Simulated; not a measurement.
# Quasiparticle gap of Ge3H (hydrogen-terminated (111) film, 6 layers)

How far does one-shot GW move the HSE06 gap of Ge3H (hydrogen-terminated (111) film, 6 layers)?

Method: HSE06, then G0W0 on it, plane waves, PAW, in the unnamed code.

## 1. Starting point

The cell holds 8 atoms: 6 Ge and 2 H. Cell: a = 4.001 Å, b = 4.001 Å, c = 43.900 Å, α = 90.0°, β = 90.0°, γ = 120.0°. It derives from Ge. Vacuum lies along c.

As a file:

```cif
data_structure
_symmetry_space_group_name_H-M 'P 1'
_symmetry_Int_Tables_number 1
_cell_length_a 4.0008
_cell_length_b 4.0008
_cell_length_c 43.9000
_cell_angle_alpha 90.000
_cell_angle_beta 90.000
_cell_angle_gamma 120.000
_cell_volume 608.54
loop_
_atom_site_label
_atom_site_type_symbol
_atom_site_fract_x
_atom_site_fract_y
_atom_site_fract_z
_atom_site_occupancy
Ge1 Ge 0.33333 0.66667 0.41724 1
Ge2 Ge 0.00000 0.00000 0.43504 1
Ge3 Ge 0.00000 0.00000 0.49069 1
Ge4 Ge 0.66667 0.33333 0.50931 1
Ge5 Ge 0.66667 0.33333 0.56496 1
Ge6 Ge 0.33333 0.66667 0.58276 1
H7 H 0.33333 0.66667 0.38187 1
H8 H 0.33333 0.66667 0.61813 1
```

The structure was relaxed with PBEsol (ions only). The runs that relaxed it are not among those shown. The Coulomb interaction is cut off across the vacuum.

## 2. The starting point: HSE06

The screened hybrid is the usual rung above semilocal functionals: a quarter of exact exchange, cut off beyond a few ångström.

This step: DFT, HSE06, plane waves, PAW; PAW set soft_1.

The input, input.yaml:

```yaml
crystal:
  lattice:
    - [4.000810168, 0.0, 0.0]
    - [-2.000405084, 3.4648032412, 0.0]
    - [0.0, 0.0, 43.9]
  atoms:
    - { symbol: Ge, position: [0.3333333333, 0.6666666667, 0.4172375735] }
    - { symbol: Ge, position: [0.0, 0.0, 0.4350418714] }
    - { symbol: Ge, position: [0.0, 0.0, 0.4906877704] }
    - { symbol: Ge, position: [0.6666666667, 0.3333333333, 0.5093122296] }
    - { symbol: Ge, position: [0.6666666667, 0.3333333333, 0.5649581286] }
    - { symbol: Ge, position: [0.3333333333, 0.6666666667, 0.5827624265] }
    - { symbol: H, position: [0.3333333333, 0.6666666667, 0.3818705692] }
    - { symbol: H, position: [0.3333333333, 0.6666666667, 0.6181294308] }
  periodic: [true, true, false]
kpoints:
  mp_grid: { grid: [6, 6, 1] }
  band_path:
    path: [[0.0, 0.0, 0.0], [0.5, 0.0, 0.0], [0.3333333333, 0.3333333333, 0.0]]
    npoints: 1
hamiltonian:
  xc: hse06
  pseudopotentials: { kind: paw, paw: { folder: soft_1 } }
scf:
  occupations: { method: fixed }
  n_extra_bands: 6
output:
  eigenvalues: true
```

Run with:

```bash
> dft run input.yaml --threads 3 --pin off --max-ram 92160MiB --backend cuda --events-out ev --progress --plain --runs-dir out --devices 1 --max-vram 13GiB
```

Numbers of over 12 decimals in the logs are rounded to 6 here.

Log:

```text
scf.n_extra_bands = 6 over 43 filled bands (N_el = 86.0): the run solves 49 bands
GPUs: using 1 of 1 available (devices: 1).
Engine: dft, x86_64-unknown-linux-gnu
Pseudopotentials: kind: paw
Pseudopotential: Ge, paw, valence charge 14, recommended cutoff 420 eV (normal), soft_1/Ge.paw
Pseudopotential: H, paw, valence charge 1, recommended cutoff 420 eV (normal), soft_1/H.paw
Functional definition: HSE06
  parameter a = 0.25
  parameter omega = 0.11/bohr
  exchange = pbe_x - a*pbe_x_sr(omega) + a*exact_x_sr(omega)
  correlation = pbe_c
davidson cushion auto → on  (no smearing: the cushion is to keep the highest requested band from converging to the state above it; pin scf.eigensolver.cushion to override)
device memory: the entry about to start is reckoned to put 4.7 GiB on a device that reports 49.6 GiB free (of which the cap on the GPU budget leaves the run 13.0 GiB)
GPU FFT provider: cuFFT
GPU libraries: cuBLAS 13.8.2, cuFFT 12.4.0, cuSOLVER 12.3.4
Crystal: 8 atoms, lattice volume = 608.543 Å³
Basis set: ecut = 420 eV, 11979 PW (Γ)
Bands: 49, of which v1, the nominal top of the filled ones, is band 43 counted from 1 (42 counted from 0)
Symmetry: 12 space group operations
Space group: P-3m1 (ITA 164), of the structure as read, at distance tolerance 8.5e-5 Å
k-points: 7 of 36
Non-local potential: Ge, projectors of the file, l = 0: 2, l = 1: 2, l = 2: 3, l = 3: 1
Non-local potential: H, projectors of the file, l = 0: 2, l = 1: 1
PAW form: soft (Blöchl's): semilocal exchange-correlation on the pseudo side does not see the compensation charge
PAW frozen core: Ge, regenerated for the run's functional, and the local potential with it (the file was generated under x = pbe(κ = 0.804, μ = 0.219515), c = pbe(β = 0.066725))
PAW one-centre angular grid: Ge, 590 points (default); XC on 64 Gauss nodes
PAW one-centre angular grid: H, 110 points (default); XC on 64 Gauss nodes
Initial density: superposition of atomic densities (neutral atoms: chi_scale 0, normalization atom)
Initial wavefunctions: pseudopotential atomic-orbital guess
GPU buffer pool allocated for 218700 grid points (all kernels)
GPU transforms: local potential and band sums: pruned to the plane-wave sphere, on 27×27×300
Functional: x = pbe(κ = 0.804, μ = 0.219515), c = pbe(β = 0.066725), warm-up for x = pbe(κ = 0.804, μ = 0.219515) + 0.25 (exact − pbe) at short range (hse, ω = 0.207870 Å⁻¹), c = pbe(β = 0.066725); HSE06 as pw.x's `hse` composes it (authors' and Libxc's form: `xc: wpbeh`)
iter 1 solved again at ethr=2.98e-3 eV; its pass at ethr=1.00e-1 eV (dr2=2.56e0 eV) is discarded
SCF iter   1: F=—  HF=-25801.645492 eV  |F-HF|=—  |Δ(HF+E_count)|=         —  Δρ=2.34e-2  dr2=2.73e0  ethr=2.98e-3  ⟨swp⟩=6.1  Hψ=1893  notcnv=0
preconditioner: auto → none  [insulator: Δε(μ)=0.577 eV  Ē_g=21.453 eV  n_scr=92 (ndim 8)  ℏωp=14.0 eV  f_vac=0.721]
SCF iter   2: F=—  HF=-25801.137872 eV  |F-HF|=—  |Δ(HF+E_count)|=   5.08e-1  Δρ=1.00e-2  dr2=5.46e-1  ethr=2.98e-3  ⟨swp⟩=3.0  Hψ=783  notcnv=0
SCF iter   3: F=—  HF=-25801.429106 eV  |F-HF|=—  |Δ(HF+E_count)|=   2.91e-1  Δρ=5.50e-3  dr2=2.24e0  ethr=6.34e-4  ⟨swp⟩=7.3  Hψ=1005  notcnv=0  defer=11  recentre
iter 4 solved again at ethr=1.38e-5 eV; its pass at ethr=6.34e-4 eV (dr2=1.18e-2 eV) is discarded
SCF iter   4: F=—  HF=-25801.074477 eV  |F-HF|=—  |Δ(HF+E_count)|=   3.55e-1  Δρ=1.69e-3  dr2=1.25e-2  ethr=1.38e-5  ⟨swp⟩=4.1  Hψ=1804  notcnv=0
SCF iter   5: F=—  HF=-25801.074403 eV  |F-HF|=—  |Δ(HF+E_count)|=   7.42e-5  Δρ=5.23e-4  dr2=8.78e-4  ethr=1.38e-5  ⟨swp⟩=4.0  Hψ=860  notcnv=0
SCF iter   6: F=—  HF=-25801.074501 eV  |F-HF|=—  |Δ(HF+E_count)|=   9.83e-5  Δρ=1.19e-4  dr2=6.46e-5  ethr=1.02e-6  ⟨swp⟩=3.7  Hψ=1106  notcnv=0
SCF iter   7: F=-25801.074501 eV  HF=-25801.074502 eV  |F-HF|=9.27e-7  |Δ(HF+E_count)|=   8.59e-7  Δρ=3.29e-5  dr2=3.34e-6  ethr=7.51e-8  ⟨swp⟩=4.0  Hψ=896  notcnv=0
SCF 1 stopped early in 7 iterations: F = -25801.074501 eV  dr2 = 3.34e-6
  greatest PAW one-centre occupation: 0.998 electrons in one spin orbital (limit 2), on the Ge atom at site 5 (counted from 0), in its partial waves of l = 2
device memory: the entry about to start is reckoned to put 5.6 GiB (of the 5.7 GiB reckoned in all, the device holds 0.1 GiB already) on a device that reports 40.8 GiB free (of which the cap on the GPU budget leaves the run 12.9 GiB)
GPU FFT provider: cuFFT
GPU libraries: cuBLAS 13.8.2, cuFFT 12.4.0, cuSOLVER 12.3.4
Initial density: handed on by an earlier stage of this run
Initial wavefunctions: those handed on with the density
GPU buffer pool allocated for 218700 grid points (all kernels)
GPU transforms: local potential and band sums: pruned to the plane-wave sphere, on 27×27×300
Functional: x = pbe(κ = 0.804, μ = 0.219515) + 0.25 (exact − pbe) at short range (hse, ω = 0.207870 Å⁻¹), c = pbe(β = 0.066725); HSE06 as pw.x's `hse` composes it (authors' and Libxc's form: `xc: wpbeh`)
Exchange kernel: α = 0.2500, screened, ω = 0.2079 Å⁻¹, Wigner–Seitz truncation, v(0) = 1046.7801 eV·Å³, q-mesh 6×6×1, nearest image of the exchange supercell L = 24.00 Å, pair-density grid 18×18×180, without the augmentation charges, whose exchange is taken in its separable form by FFT convolution over the k-point mesh (sized by the pseudopotential files, 24×24×300 at the most), smooth part of the exact exchange by density-matrix convolution in up to 9.27 GiB of GPU memory as planned if the GPU has room (build and FFT work areas not counted)
Frozen-core exchange: fock
SCF iter   1: F=—  HF=-25806.544141 eV  |F-HF|=—  |Δ(HF+E_count)|=         —  Δρ=4.38e-3  dr2=3.88e-2  ethr=3.88e-8  ⟨swp⟩=13.3  Hψ=2457  notcnv=0
preconditioner: auto → none  [insulator: Δε(μ)=1.118 eV  Ē_g=9.440 eV  n_scr=92 (ndim 8)  ℏωp=7.7 eV  f_vac=0.736]
SCF iter   2: F=—  HF=-25806.492244 eV  |F-HF|=—  |Δ(HF+E_count)|=   5.19e-2  Δρ=7.84e-4  dr2=4.28e-3  ethr=3.88e-8  ⟨swp⟩=6.7  Hψ=1829  notcnv=0
SCF iter   3: F=—  HF=-25806.521276 eV  |F-HF|=—  |Δ(HF+E_count)|=   2.90e-2  Δρ=6.92e-4  dr2=1.03e-3  ethr=3.88e-8  ⟨swp⟩=8.0  Hψ=1820  notcnv=0
SCF iter   4: F=—  HF=-25806.521005 eV  |F-HF|=—  |Δ(HF+E_count)|=   2.71e-4  Δρ=1.48e-4  dr2=1.37e-4  ethr=3.88e-8  ⟨swp⟩=4.0  Hψ=1388  notcnv=0
SCF iter   5: F=—  HF=-25806.521057 eV  |F-HF|=—  |Δ(HF+E_count)|=   5.16e-5  Δρ=2.34e-5  dr2=5.34e-5  ethr=3.88e-8  ⟨swp⟩=4.0  Hψ=934  notcnv=0
SCF iter   6: F=-25806.521541 eV  HF=-25806.521550 eV  |F-HF|=9.60e-6  |Δ(HF+E_count)|=   4.93e-4  Δρ=5.82e-5  dr2=1.01e-5  ethr=3.91e-9  ⟨swp⟩=7.6  Hψ=1569  notcnv=0  defer=4
SCF 2 stopped early in 6 iterations: F = -25806.521541 eV  dr2 = 1.01e-5
hybrid outer 1: dexx = +3.376e-2 eV, tail = 2.36e-4 eV
GPU FFT provider: cuFFT
GPU libraries: cuBLAS 13.8.2, cuFFT 12.4.0, cuSOLVER 12.3.4
GPU buffer pool allocated for 218700 grid points (all kernels)
GPU transforms: local potential and band sums: pruned to the plane-wave sphere, on 27×27×300
Exchange kernel: α = 0.2500, screened, ω = 0.2079 Å⁻¹, Wigner–Seitz truncation, v(0) = 1046.7801 eV·Å³, q-mesh 6×6×1, nearest image of the exchange supercell L = 24.00 Å, pair-density grid 18×18×180, without the augmentation charges, whose exchange is taken in its separable form by FFT convolution over the k-point mesh (sized by the pseudopotential files, 24×24×300 at the most), smooth part of the exact exchange by density-matrix convolution in up to 9.27 GiB of GPU memory as planned if the GPU has room (build and FFT work areas not counted)
Frozen-core exchange: fock
SCF iter   1: F=—  HF=-25806.522525 eV  |F-HF|=—  |Δ(HF+E_count)|=         —  Δρ=4.38e-5  dr2=5.68e-6  ethr=1.37e-6  ⟨swp⟩=3.7  Hψ=793  notcnv=0
preconditioner: auto → none  [insulator: Δε(μ)=1.191 eV  Ē_g=9.455 eV  n_scr=92 (ndim 8)  ℏωp=7.7 eV  f_vac=0.737]
iter 2 solved again at ethr=4.27e-10 eV; its pass at ethr=6.26e-9 eV (dr2=3.67e-7 eV) is discarded
SCF iter   2: F=—  HF=-25806.522526 eV  |F-HF|=—  |Δ(HF+E_count)|=   1.62e-6  Δρ=9.25e-6  dr2=7.51e-7  ethr=4.27e-10  ⟨swp⟩=2.1  Hψ=2028  notcnv=0
SCF iter   3: F=-25806.522529 eV  HF=-25806.522529 eV  |F-HF|=5.48e-8  |Δ(HF+E_count)|=   2.35e-6  Δρ=4.07e-6  dr2=7.30e-8  ethr=4.27e-10  ⟨swp⟩=6.1  Hψ=1259  notcnv=0  defer=2
SCF 3 converged in 3 iterations: F = -25806.522529 eV  dr2 = 7.30e-8
hybrid outer 2: dexx = +3.022e-6 eV, tail = 2.92e-7 eV, Δε = 6.01e-3 eV (about 3.53e-4 eV left of the loop's levels)
device memory: the entry about to start is reckoned to put 1.7 GiB on a device that reports 48.8 GiB free (of which the cap on the GPU budget leaves the run 13.0 GiB)
NSCF: frozen V_eff on 3 k-points
hybrid SCF converged: 2 outer / 9 inner (+7 warm-up), last move |dexx| = 3.02e-6 eV, tail = 2.92e-7 eV
Stability not checked: this state was not tested for a lower state beside it, because the functional holds exact exchange (a hybrid, or Hartree-Fock), whose exchange loop this test does not read (fock_operator; see scf.lower_state_search)
Free energy (F): -25806.522529 eV
Frozen-core exchange: fock
Harris-Foulkes:  -25806.522529 eV  (|F-HF|=5.48e-8)
Internal energy: -25806.522529 eV  (E = F + TS)
E sigma→0 (E₀):  -25806.522529 eV
Fermi energy:    -4.756963 eV
--- Per-component energies (eV) ---
  E_band       = -2216.698538
  E_kinetic    = 577.722731
  E_local      = -388186.882048  (includes V_loc(G=0)·N_el)
  E_nonlocal   = 1305.924150
  E_hartree    = 193247.404894
  E_xc         = -359.880338
  E_vxc        = -330.852895  (∫ρ·V_xc dr)
  E_exx        = -330.769719  (= α·E_x^exact, valence–valence)
  E_paw        = -11841.704469  (= ΣΔE_a)
  E_vpaw       = -1415.843863  (= ΣTr[D̂ρ^β])
  E_aug_tail   = -0.001716  (compensation charges beyond the density's cutoff)
  E_ewald      = 179783.856191
  E_core_change = -2.192205  (= ΣΔE_core)
  E_smearing   = -0.000000  (= −TS)
  E_closure    = -0.000000  (closes the sum)
  Σ components = -25806.522529   (vs F -25806.522529, Δ=7.28e-12)
--- Band table (eV; the first three rows and the last of 7) ---
  k-point 0: bands = [... 39 lower, -5.3650, -5.3650, -4.7570, -4.7570, -3.5649, -3.1836, -3.0426, -1.1494, ... 2 higher]
  k-point 1: bands = [... 39 lower, -6.4863, -6.0642, -5.9268, -5.2443, -2.2131, -2.1738, -2.0230, -1.0797, ... 2 higher]
  k-point 2: bands = [... 39 lower, -7.3277, -6.7362, -6.5919, -6.0153, -2.9250, -2.6592, -2.3697, -1.4443, ... 2 higher]
  k-point 6: bands = [... 39 lower, -8.9354, -8.2344, -7.3098, -7.3098, -1.5727, -1.5727, -1.4539, 0.4812, ... 2 higher]
  the weakly bound empty levels are not read free of the cell's end (exact_exchange)
```

Elapsed: 53 s, on 1 × NVIDIA H100 80GB HBM3 (shared by 6 runs) with 3 threads of AMD EPYC 7R13 (Zen 3), shared host; peak memory 1.9 GiB.

This step gave:

```
gap                             : 1.192 eV
valence top at                  : Γ
conduction bottom at            : Γ
least direct gap                : 1.192 eV
cell height                     : 43.90 Å
thickness between outer atoms   : 10.37 Å
ionisation potential (top face) : 4.757 eV
electron affinity (top face)    : 3.565 eV
exact-exchange fraction         : 0.25
```

The gap is direct, at Γ.

[end of part 1 of 2]

[Paths, hosts, dates, memory and timing lines, banners, echoed tables and standing remarks are left out of the program output.]

[Logs are printed without paths, hosts, clocks, repeated set-up lines and the standing remarks that a program may print on its own settings, such as how far it seeks lower states.]

[Runs of the session that timed out or met a known fault of the program may be left out.]

[Cells called generated may have been cut or substituted from an entry of the Crystallography Open Database or the Materials Project.]

[Hosts, paths, dates, database ids (printed as entryN), source tags and the programs' standing remarks are cut or masked in the printed files.]
